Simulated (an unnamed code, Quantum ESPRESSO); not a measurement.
# Evanescent states of GaN, zinc blende type, lattice constant set to 4.615 Å, part 2 of 2

Wanted: the complex band structure of GaN, zinc blende type, lattice constant set to 4.615 Å, as for a tunnel barrier.

Quantum ESPRESSO 7.5; plane-wave DFT, LDA, GBRV ultrasoft pseudopotentials; cross-check by the unnamed code with PAW datasets.

So far. Step 2 (SCF with pw.x): The run needed 10 iterations to bring the estimated error under 1e-09 Ry.

## (6) Cross-check with the unnamed code

As a check, the same structure is run in the unnamed code.

Level of this step: plane-wave DFT, LDA, unnamed-code PAW (unnamed code).

File input.yaml:

```yaml
crystal:
  lattice:
    - [3.2632977952, 0.0, 0.0]
    - [0.0, 3.2632977952, 0.0]
    - [0.0, 0.0, 4.615]
  atoms:
    - { symbol: Ga, position: [0.0, 0.0, 0.0] }
    - { symbol: "N", position: [0.5, 0.0, 0.25] }
    - { symbol: Ga, position: [0.5, 0.5, 0.5] }
    - { symbol: "N", position: [0.0, 0.5, 0.75] }
kpoints:
  mp_grid: { grid: [8, 8, 6] }
hamiltonian:
  xc: lda
scf:
  occupations: { method: fixed }
  convergence: { dr2_threshold: 1.0e-09 }
output:
  transmission:
    leads: [[0, 0]]
    kpoints: [[0, 0], [0.5, 0], [0.5, 0.5], [0.25, 0]]
    e_range: [-2.04, 4.93]
    de: 0.17
```

Launch:

```console
dft run input.yaml --threads 2 --pin off --max-ram 4096MiB --backend cpu --events-out ev --progress --plain --runs-dir out
```

It took 14 s on 2 threads of AMD EPYC 7B13 (Zen 3), shared host; peak memory 0.39 GiB.

This step gave:

```
free energy                                      : -8163.8802 eV
gap by band count                                : 1.274 eV
symmetry operations                              : 16
slowest decay at the grid energy nearest mid-gap : 0.101 Å⁻¹
peak of the smallest κ at the zone centre        : 0.1010 Å⁻¹
peak of the smallest κ at (1/2, 0)               : 0.3489 Å⁻¹
peak of the smallest κ at (1/4, 0)               : 0.3498 Å⁻¹
valence top, on the run's zero                   : 8.237 eV
```

K across = (0, 0) in the cell's reciprocal vectors; values within 0.0025 1/Å of each other count once, columns are sorted by size at each energy, a dash where no further value was kept. Im kz of the slowest decaying states against energy, zero at the highest filled level of the SCF mesh:

```
energy (eV)  decay 1 (Å⁻¹)  decay 2 (Å⁻¹)  decay 3 (Å⁻¹)
      -2.04           1.01              -              -
      -1.70          0.965              -              -
      -1.36          0.924              -              -
      -1.02          0.884              -              -
      -0.68          0.844              -              -
      -0.34          0.804              -              -
       0.00        0.00417        0.00828          0.763
       0.34         0.0898          0.275          0.722
       0.68          0.101          0.375          0.679
       1.02         0.0807          0.445          0.634
       1.36          0.498          0.586           1.31
       1.53           0.52          0.560           1.29
       1.87          0.505          0.557           1.23
       2.21          0.441          0.588           1.18
       2.55          0.365          0.613           1.12
       2.89          0.264          0.633           1.07
       3.23         0.0394          0.649           1.01
       3.57          0.662          0.951           1.49
       3.91          0.672          0.889           1.46
       4.25          0.678          0.824           1.44
       4.59          0.155          0.682          0.753
       4.93          0.207          0.675          0.684
```

K across = (0, 0) in the cell's reciprocal vectors. The Re kz of states that move upwards by energy, zero at the highest filled level of the SCF mesh:

```
energy (eV)  channel 1 (Å⁻¹)  channel 2 (Å⁻¹)  channel 3 (Å⁻¹)
      -2.04           -0.431            0.415            0.415
      -1.87           -0.400            0.491            0.491
      -1.53           -0.340            0.625            0.625
      -1.36           -0.676           -0.676           -0.309
      -1.02           -0.557           -0.557           -0.248
      -0.85           -0.497           -0.497           -0.218
      -0.68           -0.435           -0.435           -0.186
      -0.34           -0.295           -0.295           -0.119
      -0.17           -0.205           -0.205          -0.0793
       0.00                -                -                -
       0.17                -                -                -
       0.34                -                -                -
       0.68                -                -                -
       0.85                -                -                -
       1.02                -                -                -
       1.36           0.0541                -                -
       1.53           0.0991                -                -
       1.87            0.167                -                -
       2.04            0.199                -                -
       2.21            0.229                -                -
       2.55            0.289                -                -
       2.72            0.319                -                -
       3.06            0.380                -                -
       3.23            0.412                -                -
       3.57            0.271            0.480                -
       3.74            0.340            0.518                -
       3.91            0.403            0.560                -
       4.25           -0.668            0.564                -
       4.42                -                -                -
       4.76                -                -                -
       4.93                -                -                -
```

K across = (1/2, 0) in the cell's reciprocal vectors; values within 0.0025 1/Å of each other count once, columns are sorted by size at each energy, a dash where no further value was kept. The Im kz of the slowest decaying states by energy, zero at the highest filled level of the SCF mesh:

```
energy (eV)  decay 1 (Å⁻¹)  decay 2 (Å⁻¹)  decay 3 (Å⁻¹)
      -2.04           1.02              -              -
      -1.87          0.972              -              -
      -1.53          0.855              -              -
      -1.36          0.774              -              -
      -1.02          0.424           1.47              -
      -0.85         0.0652          0.344           1.45
      -0.68          0.140          0.604           1.42
      -0.34          0.217          0.773           1.38
      -0.17          0.244          0.818           1.36
       0.00          0.265          0.851           1.33
       0.17          0.283          0.877           1.31
       0.34          0.298          0.897           1.29
       0.68          0.322          0.926           1.25
       0.85          0.331          0.936           1.22
       1.02          0.338          0.944           1.20
       1.36          0.346          0.956           1.16
       1.53          0.348          0.959           1.14
       1.87          0.348          0.963           1.10
       2.04          0.345          0.963           1.08
       2.21          0.340          0.963           1.05
       2.55          0.326          0.959           1.01
       2.72          0.315          0.957          0.990
       3.06          0.286          0.947              -
       3.23          0.267          0.926          0.945
       3.57          0.215          0.882          0.934
       3.74          0.177          0.860          0.928
       3.91          0.122          0.838          0.921
       4.25          0.792          0.906              -
       4.42          0.769          0.898              -
       4.76          0.720          0.881              -
       4.93          0.695          0.871              -
```

K across = (1/2, 1/2) in the cell's reciprocal vectors; values within 0.0025 1/Å of each other count once, columns are sorted by size at each energy, a dash where no further value was kept. Table of Im kz of the slowest decaying states by energy, zero at the highest filled level of the SCF mesh:

```
energy (eV)  decay 1 (Å⁻¹)  decay 2 (Å⁻¹)
      -2.04          0.255          0.280
      -1.87          0.288          0.320
      -1.53          0.332          0.379
      -1.36          0.348          0.402
      -1.02          0.370          0.438
      -0.85          0.378          0.452
      -0.68          0.384          0.465
      -0.34          0.390          0.485
      -0.17          0.391          0.493
       0.00          0.391          0.500
       0.17          0.390          0.506
       0.34          0.387          0.511
       0.68          0.378          0.518
       0.85          0.372          0.520
       1.02          0.365          0.522
       1.36          0.346          0.522
       1.53          0.335          0.522
       1.87          0.309          0.519
       2.04          0.293          0.516
       2.21          0.275          0.513
       2.55          0.230          0.504
       2.72          0.202          0.499
       3.06          0.121          0.486
       3.23         0.0252          0.479
       3.57          0.461              -
       3.74          0.451              -
       3.91          0.440              -
       4.25          0.415              -
       4.42          0.401              -
       4.76          0.367              -
       4.93          0.347              -
```

K across = (1/4, 0) in the cell's reciprocal vectors; values within 0.0025 1/Å of each other count once, columns are sorted by size at each energy, a dash where no further value was kept. Table of Im kz of the slowest decaying states by energy, zero at the highest filled level of the SCF mesh:

```
energy (eV)  decay 1 (Å⁻¹)  decay 2 (Å⁻¹)  decay 3 (Å⁻¹)
      -2.04          0.128          0.163           1.31
      -1.87          0.170           1.29              -
      -1.70          0.172           1.26              -
      -1.53          0.166           1.24              -
      -1.36          0.153           1.21              -
      -1.02         0.0736           1.17              -
      -0.85           1.14              -              -
      -0.68           1.12              -              -
      -0.51           1.10              -              -
      -0.34          0.126           1.08              -
      -0.17         0.0916          0.182           1.05
       0.00          0.220          0.263           1.03
       0.17          0.249          0.356           1.01
       0.34          0.273          0.425          0.986
       0.68          0.307          0.528          0.941
       0.85          0.320          0.570          0.918
       1.02          0.330          0.608          0.896
       1.19          0.338          0.642          0.873
       1.36          0.344          0.673          0.851
       1.53          0.348          0.703          0.828
       1.70          0.350          0.731          0.805
       1.87          0.350          0.758          0.782
       2.04          0.347          0.758          0.784
       2.21          0.343          0.734          0.811
       2.55          0.325          0.685          0.867
       2.72          0.311          0.659          0.901
       2.89          0.293          0.632          0.949
       3.06          0.267          0.605           1.01
       3.23          0.228          0.576           1.01
       3.40          0.148          0.546           1.00
       3.57          0.232          0.513          0.997
       3.74          0.311          0.479          0.992
       3.91          0.356          0.441          0.986
       4.25          0.350          0.412          0.973
       4.42          0.291          0.432          0.966
       4.59          0.211          0.449          0.958
       4.76        0.00947          0.464          0.950
       4.93          0.477          0.942           1.07
```

## (7) Worked from the printed numbers

T falls as exp(−2κd). With κ = 0.102 1/Å, 10 Å of barrier pass exp(−2 × 0.102 × 10) = 0.13 of that channel, interfaces aside.

## (8) Results

| Item | Value |
| --- | --- |
| gap on the SCF mesh | 1.28 eV |
| smallest κ at mid-gap among the four k points, at the zone centre | 0.102 Å⁻¹ |
| peak of the smallest κ in the stop band at the zone centre | 0.102 Å⁻¹ |
| peak of the smallest κ in the stop band at (1/2, 0) | 0.349 Å⁻¹ |
| peak of the smallest κ in the stop band at (1/4, 0) | 0.350 Å⁻¹ |
| energy of the peak at the zone centre, over the highest filled level | 0.68 eV |
| peak at the zone centre by the unnamed code | 0.101 Å⁻¹ |

What this shows: With a gap of 1.28 eV on the mesh, the smallest κ at mid-gap among the four k points, at the zone centre is 0.102 Å⁻¹ (LDA, GBRV ultrasoft). For a barrier with the Fermi level at mid-gap the slowest state found, at the zone centre, loses a factor of ten in probability every 11 Å or so. Stop bands away from the zone centre are mostly wider than the gap, so their peaks can lie above the conduction bottom. At the zone centre pwcond's peak is 0.102 and the unnamed code's 0.101 1/Å, 1 % apart. The cell is the a/√2 one, turned by 45°, with two primitive cells, so X along [001] folds onto kz = 0. A semilocal gap is too small, often by a third to a half and by more in narrow-gap crystals, so real barriers decay faster. Spin-orbit coupling is left out; depending on the atoms that carry the levels of interest, it can split and shift them by some tens of meV.

[Logs are printed without paths, hosts, clocks, repeated set-up lines and the standing remarks that a program may print on its own settings, such as how far it seeks lower states.]

[Hosts, paths, dates, database ids (printed as entryN), source tags and the programs' standing remarks are cut or masked in the printed files.]

[Maps of the electrostatic potential energy from the unnamed code leave out the sawtooth potential of an applied field or a dipole correction, so their vacuum need not be flat; planar profiles and work functions include it.]
